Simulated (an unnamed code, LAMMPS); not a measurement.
# Amorphous 64SiO2-25Y2O3-11Al2O3 (mol %) (164 atoms): cheaper and dearer calculations compared, part 2 of 3

Aim: see how far forces, energy, pressure and gap of amorphous 64SiO2-25Y2O3-11Al2O3 (mol %) (164 atoms) move when the settings change, and what each change costs. A setting counts as converged where the r.m.s. difference of forces stays under 1 % of the r.m.s. force.

unnamed code; Kohn-Sham DFT, PBE, PAW (set soft_2), plane waves.

The cell: 28 Si, 22 Y, 10 Al and 104 O. The quench rate of 30 K/ps is orders of magnitude faster than experiment. The starting topology of bonds comes from the classical model. The Brillouin zone is sampled at Γ only, in a cell whose shortest periodic width is 13 Å.

So far. Step 4 (Functional revPBE): Forces differ from the reference by 39 meV/Å r.m.s., 5.3 % of their size; the pressure by +2.5 GPa and the gap by +0.087 eV. Step 5 (Functional r2SCAN (500 eV)): Forces differ from the reference by 152 meV/Å r.m.s., 20 % of their size; the pressure by -4.0 GPa and the gap by +0.45 eV. It took 1.8 min and 10 cycles; the reference's time can't be set against it, since the two runs asked for unlike analyses.

### Step 6. Cutoff 200 eV

A lower cutoff means fewer plane waves; the question is what that does to the forces. It goes from 420 to 200 eV.

This step: Kohn-Sham DFT, PBE, PAW (set soft_2), plane waves (unnamed code).

The input, input.yaml:

```yaml
crystal:
  lattice:
    - [13.10752, 0.0, 0.0]
    - [0.0, 13.10752, 0.0]
    - [0.0, 0.0, 13.10752]
  atoms:
    [... the 164 atom lines of step 3 ...]
kpoints:
  mp_grid: { grid: [1, 1, 1] }
hamiltonian:
  xc: pbe
scf:
  occupations: { method: fixed }
output:
  forces: true
  stress: true
  populations: true
  dos:
    method: { smearing: { sigma: 0.1 } }
    de: 0.1
    projected: { site_lists: { Al: [Al], O: [O], Si: [Si], "Y": ["Y"] } }
  eigenvalues: true
basis:
  ecutwfc: "200 eV"
```

Started as:

```bash
dft run input.yaml --threads 4 --pin off --max-ram 15872MiB --backend cpu --events-out ev --progress --plain --runs-dir out
```

Numbers of over 12 decimals in the logs are rounded to 6 here.

The log of the run:

```text
Warning: basis.ecutwfc = 200 eV is below the records' recommended 420 eV, and the density's cutoff is lower with it unless basis.ecutrho_ratio is high enough to keep the records' density cutoff: compare with a run at a higher cutoff
[...]
Crystal: 164 atoms, lattice volume = 2251.965 Å³
Basis set: ecut = 200 eV, 14411 PW (Γ), exchange–correlation on 128×128×128 points (8 copies of the dense FFT grid, shifted against one another)
Bands: 668, of which v1, the nominal top of the filled ones, is band 504 counted from 1 (503 counted from 0)
Symmetry: 1 space group operations
[...]
k-points: 1
[...]
SCF iter   1: F=—  HF=-166436.308899 eV  |F-HF|=—  |Δ(HF+E_count)|=         —  Δρ=1.35e-1  dr2=1.72e2  ethr=1.77e-3  ⟨swp⟩=5.0  Hψ=2228  notcnv=0  defer=162
[...]
SCF iter  12: F=-166380.749133 eV  HF=-166380.749133 eV  |F-HF|=6.23e-9  |Δ(HF+E_count)|=   1.77e-7  Δρ=1.11e-6  dr2=3.03e-8  ethr=9.92e-12  ⟨swp⟩=14.0  Hψ=3882  notcnv=0
SCF 1 converged in 12 iterations: F = -166380.749133 eV  dr2 = 3.03e-8
[...]
SCF converged after 12 iterations
Free energy (F): -166380.749133 eV
[...]
Internal energy: -166380.749133 eV  (E = F + TS)
E sigma→0 (E₀):  -166380.749133 eV
Fermi energy:    5.845775 eV
[...]
--- Forces (eV/Å), atoms counted from 1 ---
  atom   1  Si     0.66913072    -0.30961945     1.04067352
  atom   2  Si    -1.39230265    -1.33451087     0.76429248
  atom   3  Si    -0.24440066     0.03153601     0.24662721
  atom   4  Si     1.58673613     0.14812473     0.70955196
  atom   5  Si    -0.49485593     0.37241472    -0.42238119
  atom   6  Si     0.29705592     0.54902506    -0.29506740
  atom   7  Si     0.78046325    -0.69483791     0.23446576
  atom   8  Si     0.06861939    -0.31348026    -0.01900818
  atom   9  Si    -0.44698743    -0.04654646    -0.09525161
  atom  10  Si    -0.32272772    -1.15008027     1.16967267
  atom  11  Si    -0.89463128    -0.05807084    -0.69238071
  atom  12  Si    -0.41952973    -0.06410696    -0.79824759
  atom  13  Si     0.19478184    -1.21500975    -0.28876465
  atom  14  Si    -0.18146670    -0.96102482     0.03518180
[...]
atom 163  O      0.99920985     0.84013350     0.26785615
  atom 164  O     -0.68883166    -0.20628754    -1.58382891
  max |Σ_I F_I| component: 6.59e-3 eV/Å
--- Stress (GPa, compression-positive) ---
        2.392983       0.060948      -0.595262
        0.060946       4.749889       0.928816
       -0.595263       0.928818       0.709823
  P = ⅓ Tr σ = 2.6176 GPa (26.176 kbar)
--- Band table (eV) ---
[...]
--- Löwdin populations: 164 sites ---
  site symbol       q [e]
     0     Si      2.2097
     1     Si      2.1667
     2     Si      2.2714
[...]
163      O      6.9356
  spilling = 0.006892 (of n_electrons = 1008.000000)
```

Wall time 24 s (4 threads of Intel Xeon Platinum 8488C (Sapphire Rapids), shared host); peak memory 1.6 GiB.

The program notes that the cutoff lies under the one recommended for these potentials.

Forces differ from the reference by 389 meV/Å r.m.s., 52 % of their size, far over a tolerance of 1 %; the energy by +4329 meV/atom, the pressure by +0.73 GPa and the gap by -0.10 eV. The setting is coarser than the default on purpose.

### Step 7. Support functions medium

The cell is solved in localised support functions. Besides, the program derives a nominal cutoff of 464 eV for this run, against the reference's 420.

This step: Kohn-Sham DFT, PBE, PAW (set soft_2), localised support functions (medium) (unnamed code).

input.yaml, the sections that differ from step 6:

```yaml
scf:
  occupations: { method: fixed }
  eigensolver: { kind: { support_functions: { accuracy: medium } } }
  max_iter: 150
output:
  forces: true
  stress: true
  populations: true
  dos:
    method: { smearing: { sigma: 0.08 } }
    de: 0.1
    projected: { site_lists: { Al: [Al], O: [O], Si: [Si], "Y": ["Y"] } }
  eigenvalues: true
# crystal, kpoints, hamiltonian: as in step 6
# basis: removed
```

The log of the run:

```text
Warning: scf.eigensolver.kind.support_functions: disabling space-group detection — the functions' gradient is summed over unrotated k-points, so no spatial operation reduces the k-mesh or symmetrises the density; time reversal is kept, so that k and −k are solved as one point where they differ and the mesh holds both, and exact exchange and, on two spinor components, a DFT+U term hold to it where the run has them: [...]
Warning: basis.ecutwfc = 464 eV, auto-derived: no grid that the accuracy of the support functions lays serves the files at the lower one that their records recommend; a deck with other species or settings can derive another value
settings of this run that can trade accuracy for cost: scf.eigensolver.kind.support_functions [...]
[...]
Crystal: 164 atoms, lattice volume = 2251.965 Å³
Basis set: ecut = 464 eV, 51219 PW (Γ), exchange–correlation on 192×192×192 points (8 copies of the dense FFT grid, shifted against one another)
Bands: 605, of which v1, the nominal top of the filled ones, is band 504 counted from 1 (503 counted from 0)
Symmetry: 1 space group operations
k-points: 1
[...]
SCF iter   1: F=—  HF=-167062.556764 eV  |F-HF|=—  |Δ(HF+E_count)|=         —  Δρ=9.64e-2  dr2=2.38e2  ethr=1.00e-1
[...]
SCF iter  14: F=—  HF=-167091.489532 eV  |F-HF|=—  |Δ(HF+E_count)|=   2.82e-3  Δρ=2.31e-5  dr2=1.77e-5  ethr=4.69e-9  κ⁻¹=1.8e-4(r=7)
SCF iter  15: F=-167091.491908 eV  HF=-167091.491909 eV  |F-HF|=5.09e-7  |Δ(HF+E_count)|=   2.38e-3  Δρ=9.18e-6  dr2=3.13e-6  ethr=1.76e-9
SCF 1 converged in 15 iterations: F = -167091.535520 eV  dr2 = 3.13e-6
[...]
output.dos: on the support functions the solved levels are converged up to 5.506 eV from the Fermi level, so that the curves end at 4.990 eV, below the run's highest bands: a larger scf.n_extra_bands or scf.max_iter (beside forces or a stress its default or more) can extend them
SCF converged after 15 iterations
Stability not checked: this state was not tested for a lower state beside it, because the mixer in use, unlike msr1, does not test its closes by its own steps (another_mixer; see scf.mixing.algorithm and scf.lower_state_search)
Free energy (F): -167091.535520 eV
[...]
Internal energy: -167091.535520 eV  (E = F + TS)
E sigma→0 (E₀):  -167091.535520 eV
Fermi energy:    5.684028 eV
[...]
Σ components = -167091.535520   (vs F -167091.535520, Δ=0.00e0)
--- Forces (eV/Å), atoms counted from 1 ---
  atom   1  Si     0.12013405    -0.52264764     1.40647565
  atom   2  Si    -1.47787772    -1.16828989     1.05218204
  atom   3  Si     0.21169182    -0.01492213    -0.12741451
  atom   4  Si     1.92825256     0.29767745     0.51828472
[...]
atom 164  O     -0.06469328    -0.02409182    -1.15283055
  max |Σ_I F_I| component: 4.45e-3 eV/Å
--- Stress (GPa, compression-positive) ---
        1.712423      -0.067355      -0.818257
       -0.067361       4.032830       1.208289
       -0.818255       1.208288      -0.064759
  P = ⅓ Tr σ = 1.8935 GPa (18.935 kbar)
--- Band table (eV) ---
[...]
--- Löwdin populations: 164 sites ---
  site symbol       q [e]
     0     Si      2.2859
     1     Si      2.2409
     2     Si      2.3425
[...]
163      O      6.8771
  spilling = 0.008741 (of n_electrons = 1008.000000)
[...]
```

It took 3.9 min on 4 threads; peak memory 5.2 GiB; 15 min of CPU time.

The program notes that the band table was not solved further than the SCF left it and it switched symmetry off.

Keys that differ from the reference: support_functions.accuracy = "medium" and scf.max_iter = 150.

Forces differ from the reference by 0.65 meV/Å r.m.s., 0.088 % of their size, well within a tolerance of 1 %; the energy by -4.9 meV/atom. It took 3.9 min and 15 cycles; the reference's time can't be set against it, since the two runs asked for unlike analyses.

### Step 8. Other settings

Changed here: hamiltonian.hubbard.double_counting = "fll", hamiltonian.hubbard.sites = [{"species": "Y", "l": "d", "u_eff": 5.0}], scf.occupations.method = "cold" and scf.occupations.width = 0.1.

This step: Kohn-Sham DFT, PBE+U, PAW (set soft_2), plane waves (unnamed code).

input.yaml, the sections that differ from step 7:

```yaml
hamiltonian:
  xc: pbe
  hubbard: { sites: [{ species: "Y", l: d, u_eff: 5.0 }], double_counting: fll }
scf:
  occupations: { method: cold, width: 0.1 }
# crystal, kpoints, output: as in step 7
```

The log of the run:

```text
Si: projections on atomic orbitals take those of the free atom [Ne] 3s2 3p2, of charge +0.00 (hamiltonian.pseudopotentials.projection_atoms); the dataset's partial waves leave at most 6.1e-8 of an orbital's norm unspanned inside its sphere
Y: projections on atomic orbitals take those of the free atom [Ar 3d10] 4s2 4p6 4d1 5s2, of charge +0.00 (hamiltonian.pseudopotentials.projection_atoms); the dataset's partial waves leave at most 3.7e-6 of an orbital's norm unspanned inside its sphere
Al: projections on atomic orbitals take those of the free atom [Ne] 3s2 3p1, of charge +0.00 (hamiltonian.pseudopotentials.projection_atoms); the dataset's partial waves leave at most 3.3e-8 of an orbital's norm unspanned inside its sphere
O: projections on atomic orbitals take those of the free atom [He] 2s2 2p4, of charge +0.00 (hamiltonian.pseudopotentials.projection_atoms); the dataset's partial waves leave at most 1.9e-8 of an orbital's norm unspanned inside its sphere
[...]
Crystal: 164 atoms, lattice volume = 2251.965 Å³
Basis set: ecut = 420 eV, 43819 PW (Γ), exchange–correlation on 180×180×180 points (8 copies of the dense FFT grid, shifted against one another)
Bands: 668, of which v1, the nominal top of the filled ones, is band 504 counted from 1 (503 counted from 0)
Symmetry: 1 space group operations
[...]
k-points: 1
[...]
SCF iter   1: F=—  HF=-167096.234949 eV  |F-HF|=—  |Δ(HF+E_count)|=         —  Δρ=9.77e-2  dr2=2.43e2  ethr=3.10e-3  ⟨swp⟩=6.0  Hψ=2724  notcnv=0  defer=19
[...]
SCF iter  12: F=—  HF=-167028.777378 eV  |F-HF|=—  |Δ(HF+E_count)|=   3.43e-7  S|Δr|=    0.00e0  Δρ=3.87e-6  dr2=3.26e-7  ethr=3.54e-10  ⟨swp⟩=2.0  Hψ=924  notcnv=0  defer=159
SCF iter  13: F=-167028.777379 eV  HF=-167028.777379 eV  |F-HF|=1.54e-8  |Δ(HF+E_count)|=   2.47e-7  S|Δr|=    0.00e0  Δρ=1.38e-6  dr2=4.53e-8  ethr=9.92e-12  ⟨swp⟩=15.0  Hψ=4202  notcnv=0
SCF 1 converged in 13 iterations: F = -167028.777379 eV  dr2 = 4.53e-8
[...]
SCF converged after 13 iterations
[...]
Free energy (F): -167028.777379 eV
[...]
Internal energy: -167028.777379 eV  (E = F + TS)
E sigma→0 (E₀):  -167028.777379 eV
Fermi energy:    7.619529 eV
Step filling:    the computed levels leave a gap of 3.0348 eV = 30.3 smearing widths at the electron count; against every level under it full and every level over it empty, smearing changes F+E_penalty+E_count by +2.15e-103 meV and its σ→0 estimate by -3.83e-99 meV
[...]
Σ components = -167028.777379   (vs F -167028.777379, Δ=0.00e0)
--- Forces (eV/Å), atoms counted from 1 ---
  atom   1  Si     0.16638768    -0.51850634     1.42970969
  atom   2  Si    -1.50243498    -1.14906058     1.07806005
  atom   3  Si     0.19529778     0.06316282    -0.10647774
  atom   4  Si     2.00365216     0.29485140     0.32695938
[...]
atom 164  O     -0.05927765    -0.04308650    -1.16558428
  max |Σ_I F_I| component: 1.40e-4 eV/Å
--- Stress (GPa, compression-positive) ---
        4.294219      -0.216602      -1.114349
       -0.216608       6.718852       1.319475
       -1.114350       1.319478       2.362048
  P = ⅓ Tr σ = 4.4584 GPa (44.584 kbar)
--- Band table (eV) ---
[...]
Occupation matrices written to <dir>
--- Löwdin populations: 164 sites ---
  site symbol       q [e]
     0     Si      2.3000
     1     Si      2.2455
     2     Si      2.3674
[...]
163      O      6.8788
  spilling = 0.009126 (of n_electrons = 1008.000000)
```

It took 57 s on 4 threads; peak memory 4.1 GiB; 3.6 min of CPU time.

Forces differ from the reference by 186 meV/Å r.m.s., 25 % of their size; the pressure by +2.6 GPa and the gap by +0.23 eV.

### Step 9. Cost against change

Each row is set against the plane-wave reference (Kohn-Sham DFT, PBE, PAW (set soft_2), plane waves; r.m.s. force component 0.743 eV/Å). Energies are set beside the reference only for runs with its functional, potentials and electron count. The program adds a Pulay correction for the finite basis to its stress, so pressure follows the cutoff otherwise than in a code without one. Times are for 4 threads of Intel Xeon Platinum 8488C (Sapphire Rapids), shared host. The reference's time includes grids, which some other runs skip.

```tsv
run	Δ force, r.m.s. (meV/Å)	share of r.m.s. force (%)	Δ energy (meV/atom)	Δ pressure (GPa)	Δ gap (eV)	cycles	time	host memory (GiB)
reference	-	-	-	-	-	10	56 s	3.9
functional revPBE	39.3	5.29	-	2.49	0.0875	10	43 s	3.9
functional r2SCAN (500 eV)	152	20.4	-	-4.04	0.450	10	1.8 min	7.0
cutoff 200 eV	389	52.3	4329	0.730	-0.104	12	24 s	1.6
support functions medium	0.653	0.0878	-4.87	0.0062	-2.0e-4	15	3.9 min	5.2
hamiltonian.hubbard.double_counting = "fll", hamiltonian.hubbard.sites = [{"species": "Y", "l": "d", "u_eff": 5.0}], scf.occupations.method = "cold" and scf.occupations.width = 0.1	186	25.0	-	2.57	0.231	13	57 s	4.1
```

### Step 10. What the reference run shows

The comparisons rest on this run, so its electronic structure is set out here.

Neighbours are counted within 2.12 Å (O-Si), 3.00 Å (O-Y), 2.19 Å (O-Al).

Length of the force by element and coordination:

```tsv
element	coordination	atoms	mean length of the force (eV/Å)	spread	least	most
Al	all	10	0.992	0.359	0.528	1.52
O	all	104	1.22	0.510	0.117	2.53
O	2	40	1.27	0.550	0.445	2.53
O	3	53	1.20	0.490	0.117	2.44
O	4	11	1.11	0.418	0.381	1.74
Si	all	28	1.11	0.459	0.248	2.16
Y	all	22	1.20	0.557	0.362	2.36
Y	5	5	1.30	0.510	0.647	1.97
Y	6	13	1.24	0.572	0.362	2.36
Y	7	4	0.940	0.480	0.433	1.63
```

Löwdin charges by element and coordination (they lack the spilled electrons, 0.054 e an atom on average):

```tsv
element	coordination	atoms	mean charge (e)	spread	least	most
Al	all	10	1.34	0.0503	1.23	1.42
O	all	104	-0.782	0.0341	-0.878	-0.679
O	2	40	-0.807	0.0275	-0.878	-0.771
O	3	53	-0.769	0.0257	-0.835	-0.693
O	4	11	-0.747	0.0283	-0.781	-0.679
Si	all	28	1.71	0.0259	1.66	1.76
Y	all	22	1.31	0.0575	1.15	1.41
Y	5	5	1.35	0.051	1.25	1.41
Y	6	13	1.29	0.0537	1.15	1.36
Y	7	4	1.33	0.0444	1.27	1.39
```

States in the cell by windows of 1 eV, zero at the Fermi level; the larger projections on atomic orbitals stand beside the total:

```tsv
from (eV)	to (eV)	total	O p	Y d
-14	-10	0.0	0.0	0.0
-10	-9	3.7	2.4	0.0
-9	-8	17.5	11.7	0.2
-8	-7	22.2	15.4	0.4
-7	-6	33.0	24.2	0.8
-6	-5	70.7	53.6	3.2
-5	-4	78.1	62.1	4.2
-4	-3	121.2	103.8	7.0
-3	-2	129.2	116.4	6.0
-2	-1	110.6	103.4	3.0
-1	0	36.5	34.5	0.8
0	1	1.4	1.3	0.0
1	2	0.0	0.0	0.0
2	3	1.9	0.2	1.2
3	4	18.9	1.6	14.1
4	5	55.5	4.8	41.3
```

With fixed occupations the program's Fermi level is the highest filled level; weight inside the gap is the broadening of levels at its edges.

Between -26 and -14 eV lie 340 more states.

The stored curve holds about 964 of the 1008 electrons; the rest, give or take the few that broadening carries across the Fermi level, lie in deeper levels below its range.

The levels nearest the highest filled one (over half full), pooled over k-points and spins:

```tsv
level less the highest filled one (eV)	occupation
-0.603	2
-0.554	2
-0.428	2
-0.292	2
-0.117	2
0	2
2.80	0
3.39	0
3.44	0
3.45	0
3.51	0
3.67	0
```

Valence density in the ac plane at fractional y = 0.024, with atoms of Si and Y and Al and O within 0.2 Å of it. It is the smooth field of the valence electrons, not physical close to the nuclei.

Ten steps, logarithmic in the rise over the least value, from '0' (0.0 e/Å³) to '9' (6.6 e/Å³), each cell a mean:
```
4311113454322234554311012222357875434
3211113454432222332210001112479986422
3211112333322211110000001222357764333
2211124443210000000000001222122221122
1111235653100000000000023554211111111
2232234432111222100000147987422345431
3454322211113454310000147997534689853
2444321100123565320000124665434689853
1234321000012343210000001233333455532
1123221000001233321000000134554322110
1122210000001367752100000134554210000
1245531000002479963100001233432100000
2578874111011357652100124443221111211
3688874211111123321100246875311135653
3466653111100111111111246875311358985
2223322111000111221111124443111258875
1235664211122222222223332212222234443
1358996422345432112357864224565422332
2257986423466542112479985335787534443
2123443212345432222357764334666433443
3211110000111112222122333333322112334
8531000000000012222101135664211012478
9731001110000012343210146775321112589
7521012232211124565311124554333333467
```
Columns run along a (13.1 Å), rows up along c (13.1 Å). Atoms in or near the plane, at fractional coordinates: Si at (0.96, 0.94), Y at (0.10, 0.44), Al at (0.45, 0.23), O at (0.99, 0.06), O at (0.90, 0.70), O at (0.12, 0.25), O at (0.59, 0.22), O at (0.84, 0.93), O at (0.69, 0.74).

Electrostatic potential energy in the ac plane at fractional y = 0.024, with atoms of Si and Y and Al and O within 0.2 Å of it. With pseudopotentials it is smooth inside the atoms' cores, unlike the true potential.

Values in eV, 13 rows by 16 columns, each cell a mean:
```
-11  10   8  -9  -5   9   5  -4   6  10   8   4  -2 -27 -17 -36
  2  10   8  -5  -1  10  11  10  11  10   6   2   5  -4   1 -11
  6   6   7   6  11  12  12  11  12  11   6  -1   9  11  11   9
 -4  -5   6  10  11   9   3   8  11  12  -5 -27  -9  -4 -21   3
  4   3   8  10  11   6  -4   3  10  12  11  -4 -34 -15  -8   7
  8   6   7   9  10   9  -3   2  10  11  11   7  -1   6  10  10
 -5 -26 -14   6  10   9 -16  -6   9  11   8   4   8  10  10   8
 -9 -34 -20   7  10   8   7   9  11  11  -3 -14   8  10  -6  -3
  7   2   4   8  10  10   8   8  10   9   8   8  11  10 -11  -5
  7 -18 -20   4   8   5  -3  -6  -1 -15   2   8  -2   4   2   1
  6   4   3   8   9   5  -3  -6   0 -14  -7  -2  -5   3  -2  -4
 -2  10  11  11  12  12   9   8  10  10   4   0   8   9   8  -8
 -8  11  12  11  11  11   5  -3   7  11   4  -8   0   7   7 -20
```
Columns run along a (13.1 Å; values clipped at the 3rd and 97th percentile), rows up along c (13.1 Å). Atoms in or near the plane, at fractional coordinates: Si at (0.96, 0.94), Y at (0.10, 0.44), Al at (0.45, 0.23), O at (0.99, 0.06), O at (0.90, 0.70), O at (0.12, 0.25), O at (0.59, 0.22), O at (0.84, 0.93), O at (0.69, 0.74).

Mean Löwdin charges: Al +1.34, O -0.78, Si +1.71, Y +1.31 e (they miss 0.87 % of the electrons, so they add up to more than the cell's charge). The largest share in the top eV of filled states is O p (96 % of the projected weight), and in the lowest eV of empty states Y d (74 % of the projected weight).

(Part 2 of 3 ends here.)

[Logs are printed without paths, hosts, clocks, repeated set-up lines and the standing remarks that a program may print on its own settings, such as how far it seeks lower states.]

[Hosts, paths, dates, database ids (printed as entryN), source tags and the programs' standing remarks are cut or masked in the printed files.]
